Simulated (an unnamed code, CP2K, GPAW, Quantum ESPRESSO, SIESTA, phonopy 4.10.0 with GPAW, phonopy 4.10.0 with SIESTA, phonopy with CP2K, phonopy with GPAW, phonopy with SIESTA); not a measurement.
# MoS2 (P-3m1): frozen phonons in the unit cell

Wanted: relaxed cell and Γ modes of MoS2 (P-3m1), from more than one program.

Calculated with GPAW 26.7.0; DFT LDA, scalar-relativistic, plane waves, GPAW PAW setups (first level).

This is a report of a sequence of runs, with most program output left out.

### 1. Set-up

The cell holds 3 atoms: 1 Mo and 2 S. Its edges and angles: a = 3.170 Å, b = 3.170 Å, c = 20.000 Å, α = 90.0°, β = 90.0°, γ = 120.0°. Vacuum lies along c.

Structure file:

```cif
data_structure
_symmetry_space_group_name_H-M 'P 1'
_symmetry_Int_Tables_number 1
_cell_length_a 3.1700
_cell_length_b 3.1700
_cell_length_c 20.0000
_cell_angle_alpha 90.000
_cell_angle_beta 90.000
_cell_angle_gamma 120.000
_cell_volume 174.05
loop_
_atom_site_label
_atom_site_type_symbol
_atom_site_fract_x
_atom_site_fract_y
_atom_site_fract_z
_atom_site_occupancy
Mo1 Mo 0.00000 0.00000 0.50000 1
S2 S 0.33333 0.66667 0.57130 1
S3 S 0.66667 0.33333 0.42870 1
```

### 2. A first look

A cheap run with smearing and empty bands tells whether the crystal has a gap, which sets the smearing width and the k meshes later on.

This step: DFT LDA, scalar-relativistic, plane waves, PAW; PAW set soft_1 (unnamed code).

input.yaml

```yaml
crystal:
  lattice:
    - [3.17, 0.0, 0.0]
    - [-1.585, 2.7453, 0.0]
    - [0.0, 0.0, 20.0]
  atoms:
    - { symbol: Mo, position: [0.0, 0.0, 0.5] }
    - { symbol: S, position: [0.333333, 0.666667, 0.5713] }
    - { symbol: S, position: [0.666667, 0.333333, 0.4287] }
kpoints:
  mp_grid: { grid: [6, 6, 1] }
hamiltonian:
  xc: lda
  pseudopotentials: { kind: paw, paw: { folder: soft_1 }, xc_functional: pbe }
scf:
  occupations: { method: gaussian, width: 0.1 }
output:
  forces: true
  stress: true
  eigenvalues: true
```

Started as:

```console
$ dft run input.yaml --threads 2 --pin off --max-ram 5120MiB --backend cpu --events-out ev --progress --plain --runs-dir out
```

It took 1.1 s on 2 threads of Arm Neoverse V1, shared host; peak memory 0.34 GiB; 2 s of CPU time.

Numbers from this step:

* gap on the k-mesh: 0 eV
* area per atom: 2.901 Å²

No gap opens on this mesh, so smearing is kept.

### 3. The level's own cell, Quantum ESPRESSO LDA

A level has its own equilibrium cell, which is sought here; levels that aren't relaxed below take the first one's cell. Plane waves with GBRV ultrasoft potentials: the basis doesn't move with the atoms and converges with the cutoff.

This step: DFT LDA, plane waves, GBRV ultrasoft pseudopotentials (Quantum ESPRESSO 7.5).

relax.py

```python
import os
import numpy as np
from ase.io import read, write
from ase.calculators.espresso import Espresso, EspressoProfile
from ase.constraints import FixSymmetry
from ase.optimize import BFGS
from ase.filters import FrechetCellFilter

def calculator(label):
    return Espresso(profile=EspressoProfile(command='mpirun -n 2 pw.x -nk 2', pseudo_dir=os.path.abspath('pseudo')), directory=label,
                    pseudopotentials={'Mo': 'Mo.upf', 'S': 'S.upf'}, kpts=(15, 15, 1),
                    input_data=dict(ecutwfc=54.0, ecutrho=324.0, occupations='smearing', smearing='fd', degauss=0.00735, conv_thr=1e-10,
                                    mixing_beta=0.7, electron_maxstep=200, tprnfor=True, tstress=True))

atoms = read('POSCAR')
atoms.set_constraint(FixSymmetry(atoms, symprec=1e-3))
atoms.calc = calculator('relax')
opt = BFGS(FrechetCellFilter(atoms, mask=[1, 1, 0, 0, 0, 1]), trajectory='relax.traj')
if not opt.run(fmax=0.002, steps=80):
    raise RuntimeError('relaxation not converged')
print('cell', atoms.cell.cellpar().round(4), 'volume per atom', round(atoms.get_volume() / len(atoms), 4))
```

POSCAR

```
Mo S 
 1.0000000000000000
     3.1699999999999999    0.0000000000000000    0.0000000000000000
    -1.5850000000000000    2.7452999999999999    0.0000000000000000
     0.0000000000000000    0.0000000000000000   20.0000000000000000
 Mo  S  
   1   2
Direct
  0.0000000000000000  0.0000000000000000  0.5000000000000000
  0.3333329999999999  0.6666669999999999  0.5713000000000000
  0.6666669999999999  0.3333330000000000  0.4287000000000000
```

Started as:

```console
$ python relax.py
```

The run was cut off at its time limit.

The time allotted to this level ran out, so this level gives no phonons.

### 4. The level's own cell, GPAW LDA

A level has its own equilibrium cell, which is sought here; levels that aren't relaxed below take the first one's cell. Plane waves don't move with the atoms and converge with the cutoff; the PAW setups add fixed atomic parts.

This step: DFT LDA, scalar-relativistic, plane waves, GPAW PAW setups (GPAW 26.7.0).

relax.py

```python
import os
import numpy as np
from ase.io import read, write
from gpaw import GPAW, PW, FermiDirac
from ase.constraints import FixSymmetry
from ase.optimize import BFGS
from ase.filters import FrechetCellFilter

def calculator(label):
    return GPAW(mode=PW(650), xc='LDA', kpts={'size': (15, 15, 1), 'gamma': True}, occupations=FermiDirac(0.1),
                convergence={'forces': 1e-4, 'density': 1e-7}, maxiter=200, txt=label + '.txt')

atoms = read('POSCAR')
atoms.set_constraint(FixSymmetry(atoms, symprec=1e-3))
atoms.calc = calculator('relax')
opt = BFGS(FrechetCellFilter(atoms, mask=[1, 1, 0, 0, 0, 1]), trajectory='relax.traj')
if not opt.run(fmax=0.002, steps=80):
    raise RuntimeError('relaxation not converged')
print('cell', atoms.cell.cellpar().round(4), 'volume per atom', round(atoms.get_volume() / len(atoms), 4))
```

POSCAR is that of step 3.

Started as:

```console
$ mpirun -n 2 gpaw python relax.py
```

Hardware: 2 MPI ranks.

Step by step:

```
step  energy less that of the first step (eV)  largest force (eV/Å)  volume (Å³)
   1                                   0.0000                2.2520       174.05
   2                                  -0.1386                1.4984       175.63
   3                                  -0.2455                0.3336       177.47
   4                                  -0.2560                0.1454       176.99
   5                                  -0.2783                0.1556       174.39
   6                                  -0.2996                0.3088       170.16
   7                                  -0.3133                0.2392       166.00
   8                                  -0.3168                0.0592       164.98
   9                                  -0.3170                0.0006       165.12
```

| cell as run | before | after | change |
| --- | --- | --- | --- |
| a (Å) | 3.170 | 3.088 | -2.6 % |
| b (Å) | 3.170 | 3.088 | -2.6 % |

The atoms that moved most (Å, along periodic axes as changes of fractional coordinates times the final cell, across vacuum about the mean position):

```
atom     dx     dy      dz  length
  S3  0.000  0.000  -0.174   0.174
  S2  0.000  0.000   0.174   0.174
```

Final coordinates:

```xyz
3
Lattice="3.0876 0.0000 0.0000 -1.5438 2.6739 0.0000 0.0000 0.0000 20.0000" Properties=species:S:1:pos:R:3
Mo    0.0000    0.0000   10.0000
S     0.0000    1.7826   11.5996
S     1.5438    0.8913    8.4004
```

Numbers from this step:

```yaml
area_per_atom: 2.752 Å²
```

The cutoff is raised for this step, since the stress converges more slowly than the forces and a low one would shrink the cell.

### 5. Forces on displaced atoms, GPAW LDA (own cell)

At the zone centre all cells move alike, so single atoms of the unit cell are moved, by 0.03 Å along the few directions that symmetry leaves unlike. In this tall cell the chosen directions point almost along c, so the in-plane shifts are only some thousandths of an Å and the in-plane and shear modes carry more noise.

forces.py

```python
import os
import numpy as np
from ase.io import read, write
from gpaw import GPAW, PW, FermiDirac
from glob import glob
from ase.parallel import parprint, world

def calculator(label):
    return GPAW(mode=PW(600), xc='LDA', kpts={'size': (15, 15, 1), 'gamma': True}, occupations=FermiDirac(0.1),
                convergence={'forces': 1e-4, 'density': 1e-7}, maxiter=200, txt=label + '.txt')

forces = []
for name in sorted(glob('POSCAR-*')):
    atoms = read(name, format='vasp')
    atoms.calc = calculator(name.replace('POSCAR', 'disp'))
    forces.append(atoms.get_forces())
    parprint(name, 'energy', round(atoms.get_potential_energy(), 6), 'eV  largest force', round(float(abs(forces[-1]).max()), 5), 'eV/A', flush=True)
if world.rank == 0:
    np.save('forces.npy', np.array(forces))
```

POSCAR

```
Mo S 
 1.0000000000000000
     3.0875654160238590    0.0000000000000000    0.0000000000000000
    -1.5437827080119295    2.6739100861229312    0.0000000000000000
     0.0000000000000000    0.0000000000000000   20.0000000000000000
 Mo  S  
   1   2
Direct
  0.0000000000000000  0.0000000000000000  0.5000000000000000
  0.3333333333333333  0.6666666666666666  0.5799807000000000
  0.6666666666666666  0.3333333333333333  0.4200193000000000
```

displace.py

```python
import phonopy
from phonopy.interface.calculator import read_crystal_structure, write_supercells_with_displacements

cell, info = read_crystal_structure('POSCAR', interface_mode='vasp')
ph = phonopy.Phonopy(cell, supercell_matrix=[1, 1, 1], primitive_matrix='P')
ph.generate_displacements(distance=0.03)
write_supercells_with_displacements('vasp', ph.supercell, ph.supercells_with_displacements)
ph.save('phonopy_disp.yaml')
print(len(ph.supercells_with_displacements), 'displaced supercells of', len(ph.supercell), 'atoms')
```

Started as:

```console
$ python displace.py
$ mpirun -n 2 gpaw python forces.py
```

Hardware: 2 MPI ranks.

Numbers from this step:

- net force left over, by displaced cell: 0, 0, 1.00e-5 eV/Å

The largest force components lie between 0.40 and 0.69 eV/Å.

### 6. From forces to phonons, GPAW LDA (own cell)

Forces over shifts give the constants, symmetry fills in the rest, and the drift of the forces is removed so that the acoustic modes vanish at Γ.

phonons.py

```python
import numpy as np
import phonopy

ph = phonopy.load('phonopy_disp.yaml', produce_fc=False, is_nac=False)
f = np.load('forces.npy')
ph.forces = f - f.mean(axis=1, keepdims=True)
ph.produce_force_constants()
ph.symmetrize_force_constants()
ph.run_qpoints([[0, 0, 0]])
print('THz', np.round(ph.qpoints.frequencies[0], 3))
ph.set_irreps([0, 0, 0], degeneracy_tolerance=0.05)
ph.show_irreps()
```

Started as:

```console
$ python phonons.py
```

Numbers from this step:

```yaml
highest_optical_zone_centre_mode_no_lo_to_term: 404.5 cm⁻¹
lowest_optical_zone_centre_mode: 246.2 cm⁻¹
```

No LO-TO term; unit eigenvectors of the mass-weighted matrix. Modes at Γ, with each element's share of the kinetic energy:

```csv
mode,frequency (cm⁻¹),Mo %,S %
1,0.0,60,40
2,0.0,60,40
3,0.0,60,40
4,246.2,40,60
5,246.2,40,60
6,268.5,0,100
7,268.5,0,100
8,374.9,0,100
9,404.5,40,60
```

Displacements in mode 4 (246.2 cm⁻¹), the largest set to 1:
```
Mo1  0.67  0.07  0.00
S2  -1.00 -0.11  0.00
S3  -1.00 -0.11  0.00
```

Displacements in mode 6 (268.5 cm⁻¹), the largest set to 1:
```
Mo1  0.00  0.00  0.00
S2   1.00  0.00  0.00
S3  -1.00  0.00  0.00
```

The lowest optical mode at Γ lies at 246 cm⁻¹.

### 7. Relaxing the atoms, SIESTA LDA SZP

The cell is kept, and the atoms are brought to rest at this level, so that the force constants belong to its own geometry. Strictly confined atomic orbitals (SZP) keep the basis small; forces then carry an error of the basis and a ripple from the real-space grid.

This step: DFT LDA, numerical atomic orbitals (SZP), PseudoDojo norm-conserving pseudopotentials converted to PSML (SIESTA 5.4.2).

relax.py

```python
import os
import numpy as np
from ase.io import read, write
from ase.units import Rydberg
from ase.calculators.siesta import Siesta
from ase.calculators.siesta.parameters import Species
from ase.constraints import FixSymmetry
from ase.optimize import BFGS

def calculator(label):
    return Siesta(label='siesta', directory=label, command='mpirun -n 2 siesta < PREFIX.fdf > PREFIX.out', xc='PW92', basis_set='SZP',
                  energy_shift=0.002 * Rydberg, mesh_cutoff=800 * Rydberg, spin='non-polarized', pseudo_path=os.path.abspath('pseudo'), symlink_pseudos=True,
                  species=[Species(symbol=e, basis_set='SZP', pseudopotential=e + '.psml') for e in ['Mo', 'S']],
                  fdf_arguments={'kgrid.MonkhorstPack': ['15 0 0 0.0', '0 15 0 0.0', '0 0 1 0.0'], 'SCF.DM.Tolerance': 1e-6, 'MaxSCFIterations': 200, 'SCF.MustConverge': True,
                                 'ElectronicTemperature': '0.1 eV', 'SCF.Mixer.Weight': 0.2, 'SCF.Mixer.History': 8, 'Diag.ParallelOverK': True,
                                 'Grid.CellSampling': ['0.5 0.5 0.0', '0.5 0.0 0.5', '0.0 0.5 0.5']})

atoms = read('POSCAR')
atoms.set_constraint(FixSymmetry(atoms, symprec=1e-3))
atoms.calc = calculator('relax')
opt = BFGS(atoms, trajectory='relax.traj')
if not opt.run(fmax=0.002, steps=80):
    raise RuntimeError('relaxation not converged')
print('cell', atoms.cell.cellpar().round(4), 'volume per atom', round(atoms.get_volume() / len(atoms), 4))
```

POSCAR is that of step 5.

Started as:

```console
$ python relax.py
```

Step by step:

| step | energy less that of the first step (eV) | largest force (eV/Å) |
| --- | --- | --- |
| 1 | 0.0000 | 0.7795 |
| 2 | -0.0151 | 0.5769 |
| 3 | -0.0339 | 0.0218 |
| 4 | -0.0339 | 0.0007 |

The atoms that moved most (Å):

| atom | dx | dy | dz | length |
| --- | --- | --- | --- | --- |
| S2 | 0.000 | 0.000 | 0.044 | 0.044 |
| S3 | 0.000 | 0.000 | -0.044 | 0.044 |

The relaxed structure:

```cif
data_structure
_symmetry_space_group_name_H-M 'P 1'
_symmetry_Int_Tables_number 1
_cell_length_a 3.0876
_cell_length_b 3.0876
_cell_length_c 20.0000
_cell_angle_alpha 90.000
_cell_angle_beta 90.000
_cell_angle_gamma 120.000
_cell_volume 165.12
loop_
_atom_site_label
_atom_site_type_symbol
_atom_site_fract_x
_atom_site_fract_y
_atom_site_fract_z
_atom_site_occupancy
Mo1 Mo 0.00000 0.00000 0.50000 1
S2 S 0.33333 0.66667 0.58219 1
S3 S 0.66667 0.33333 0.41781 1
```

The free energy falls by 11.3 meV an atom, and the optimiser's largest gradient ends at 6.7e-4 eV/Å.

### 8. Displaced cells, SIESTA LDA SZP

In this tall cell the chosen directions point almost along c, so the in-plane shifts are only some thousandths of an Å and the in-plane and shear modes carry more noise.

forces.py

```python
import os
import numpy as np
from ase.io import read, write
from ase.units import Rydberg
from ase.calculators.siesta import Siesta
from ase.calculators.siesta.parameters import Species
from glob import glob

def calculator(label):
    return Siesta(label='siesta', directory=label, command='mpirun -n 2 siesta < PREFIX.fdf > PREFIX.out', xc='PW92', basis_set='SZP',
                  energy_shift=0.002 * Rydberg, mesh_cutoff=800 * Rydberg, spin='non-polarized', pseudo_path=os.path.abspath('pseudo'), symlink_pseudos=True,
                  species=[Species(symbol=e, basis_set='SZP', pseudopotential=e + '.psml') for e in ['Mo', 'S']],
                  fdf_arguments={'kgrid.MonkhorstPack': ['15 0 0 0.0', '0 15 0 0.0', '0 0 1 0.0'], 'SCF.DM.Tolerance': 1e-6, 'MaxSCFIterations': 200, 'SCF.MustConverge': True,
                                 'ElectronicTemperature': '0.1 eV', 'SCF.Mixer.Weight': 0.2, 'SCF.Mixer.History': 8, 'Diag.ParallelOverK': True,
                                 'Grid.CellSampling': ['0.5 0.5 0.0', '0.5 0.0 0.5', '0.0 0.5 0.5']})

forces = []
for name in sorted(glob('POSCAR-*')):
    atoms = read(name, format='vasp')
    atoms.calc = calculator(name.replace('POSCAR', 'disp'))
    forces.append(atoms.get_forces())
    print(name, 'energy', round(atoms.get_potential_energy(), 6), 'eV  largest force', round(float(abs(forces[-1]).max()), 5), 'eV/A', flush=True)
np.save('forces.npy', np.array(forces))
```

Changes to POSCAR since step 7:

```diff
@@ -9,3 +9,3 @@
   0.0000000000000000  0.0000000000000000  0.5000000000000000
-  0.3333333333333333  0.6666666666666666  0.5799807000000000
-  0.6666666666666666  0.3333333333333333  0.4200193000000000
+  0.3333333333333333  0.6666666666666666  0.5821857000000000
+  0.6666666666666666  0.3333333333333333  0.4178143000000001
```

displace.py is that of step 5.

Started as:

```console
$ python displace.py
$ python forces.py
```

Worked out from the results:

```yaml
net_force_left_over_by_displaced_cell: 2.60e-4, 1.80e-4, 2.00e-5 eV/Å
```

The largest force components lie between 0.40 and 0.68 eV/Å.

### 9. Force constants by phonopy, SIESTA LDA SZP

phonons.py is that of step 6.

Started as:

```console
$ python phonons.py
```

Worked out from the results:

```
highest optical zone-centre mode (no LO-TO term) : 404.1 cm⁻¹
lowest optical zone-centre mode                  : 257.1 cm⁻¹
```

No LO-TO term; unit eigenvectors of the mass-weighted matrix. Modes at Γ, with each element's share of the kinetic energy:

```csv
mode,frequency (cm⁻¹),Mo %,S %
1,0.0,60,40
2,0.0,60,40
3,0.0,60,40
4,257.1,40,60
5,257.1,40,60
6,267.2,0,100
7,267.2,0,100
8,378.7,0,100
9,404.1,40,60
```

The highest optical mode goes from 404.5 cm⁻¹ in the first level to 404.1 cm⁻¹ in the same cell.

### 10. Side by side: GPAW LDA 600 (own cell) and SIESTA LDA SZP

Modes are matched by rank at each shared wavevector, so modes of unlike symmetry can be paired where their order differs.

Numbers from this step:

```
root-mean-square difference : 6.48 cm⁻¹
largest difference          : 10.83 cm⁻¹
```

Mode numbers are those of the first run; the acoustic modes at Γ are left out. Frequencies side by side, by row:

```
q (reciprocal lattice)  mode  GPAW LDA 600 (own cell) (cm⁻¹)  SIESTA LDA SZP (cm⁻¹)
                 0 0 0     4                           246.2                  257.1
                 0 0 0     5                           246.2                  257.1
                 0 0 0     6                           268.5                  267.2
                 0 0 0     7                           268.5                  267.2
                 0 0 0     8                           374.9                  378.7
                 0 0 0     9                           404.5                  404.1
```

The largest difference on the solved modes is 10.8 cm⁻¹, 2.7 % of the first level's highest frequency, between 246 and 257 cm⁻¹ as paired by rank.

### 11. Relaxing the cell, CP2K LDA DZVP-MOLOPT-SR-GTH

A level has its own equilibrium cell, which is sought here; levels that aren't relaxed below take the first one's cell. Gaussian orbitals (DZVP-MOLOPT-SR-GTH) carry the states and a plane-wave grid the density; both limit the forces.

This step: DFT LDA, Gaussian and plane waves, DZVP-MOLOPT-SR-GTH basis, GTH pseudopotentials (CP2K 2026.2).

relax.py

```python
import os
import numpy as np
from ase.io import read, write
from ase.units import Rydberg
from ase.calculators.cp2k import CP2K
from ase.constraints import FixSymmetry
from ase.optimize import BFGS
from ase.filters import FrechetCellFilter

INP = '''&FORCE_EVAL
 &DFT
  &XC
   &XC_FUNCTIONAL PADE
   &END
  &END
  &MGRID
   REL_CUTOFF 60
  &END
  &QS
   EPS_DEFAULT 1E-12
  &END
  &KPOINTS
   SCHEME MONKHORST-PACK 15 15 1
   GAMMA_CENTERED T
  &END
  &SCF
   EPS_SCF 2E-8
   SCF_GUESS ATOMIC
   ADDED_MOS 8
   &DIAGONALIZATION
   &END
   &MIXING
    METHOD BROYDEN_MIXING
    ALPHA 0.2
    NBUFFER 10
   &END
   &SMEAR
    METHOD FERMI_DIRAC
    ELECTRONIC_TEMPERATURE 1160
   &END
  &END
 &END
&END'''

def calculator(label):
    return CP2K(command='mpirun -n 2 cp2k.psmp -s', label=label, xc=None, basis_set='DZVP-MOLOPT-SR-GTH', basis_set_file='BASIS_MOLOPT',
                potential_file='GTH_POTENTIALS', pseudo_potential='GTH-PADE', cutoff=800 * Rydberg, max_scf=200,
                stress_tensor=True, print_level='MEDIUM', inp=INP)

atoms = read('POSCAR')
atoms.set_constraint(FixSymmetry(atoms, symprec=1e-3))
atoms.calc = calculator('relax')
opt = BFGS(FrechetCellFilter(atoms, mask=[1, 1, 0, 0, 0, 1]), trajectory='relax.traj')
if not opt.run(fmax=0.002, steps=80):
    raise RuntimeError('relaxation not converged')
print('cell', atoms.cell.cellpar().round(4), 'volume per atom', round(atoms.get_volume() / len(atoms), 4))
```

Changes to POSCAR since step 8:

```diff
@@ -9,3 +9,3 @@
   0.0000000000000000  0.0000000000000000  0.5000000000000000
-  0.3333333333333333  0.6666666666666666  0.5821857000000000
-  0.6666666666666666  0.3333333333333333  0.4178143000000001
+  0.3333333333333333  0.6666666666666666  0.5799807000000000
+  0.6666666666666666  0.3333333333333333  0.4200193000000000
```

Started as:

```console
$ python relax.py
```

Step by step:

```csv
step,energy less that of the first step (eV),largest force (eV/Å),volume (Å³)
1,0.0000,0.1667,165.12
2,-0.0020,0.0947,165.49
3,-0.0040,0.0553,166.41
4,-0.0042,0.0595,166.55
5,-0.0050,0.0446,167.56
6,-0.0051,0.0166,167.78
7,-0.0051,0.0013,167.78
```

```
cell as run  before  after  change
      a (Å)   3.088  3.112  +0.8 %
      b (Å)   3.088  3.112  +0.8 %
```

Final coordinates:

```cif
data_structure
_symmetry_space_group_name_H-M 'P 1'
_symmetry_Int_Tables_number 1
_cell_length_a 3.1124
_cell_length_b 3.1124
_cell_length_c 20.0000
_cell_angle_alpha 90.000
_cell_angle_beta 90.000
_cell_angle_gamma 120.000
_cell_volume 167.78
loop_
_atom_site_label
_atom_site_type_symbol
_atom_site_fract_x
_atom_site_fract_y
_atom_site_fract_z
_atom_site_occupancy
Mo1 Mo 0.00000 0.00000 0.50000 1
S2 S 0.33333 0.66667 0.57981 1
S3 S 0.66667 0.33333 0.42019 1
```

Worked out from the results:

```
area per atom : 2.796 Å²
```

The free energy falls by 1.7 meV an atom, and the optimiser's largest gradient, the cell's included, ends at 0.002 eV/Å.

(Continued in part 2 of 2.)

[Host names and launcher messages were left out of these logs when they were recorded.]

[Logs are printed without paths, hosts, clocks, repeated set-up lines and the standing remarks that a program may print on its own settings, such as how far it seeks lower states.]

[Hosts, paths, dates, database ids (printed as entryN), source tags and the programs' standing remarks are cut or masked in the printed files.]
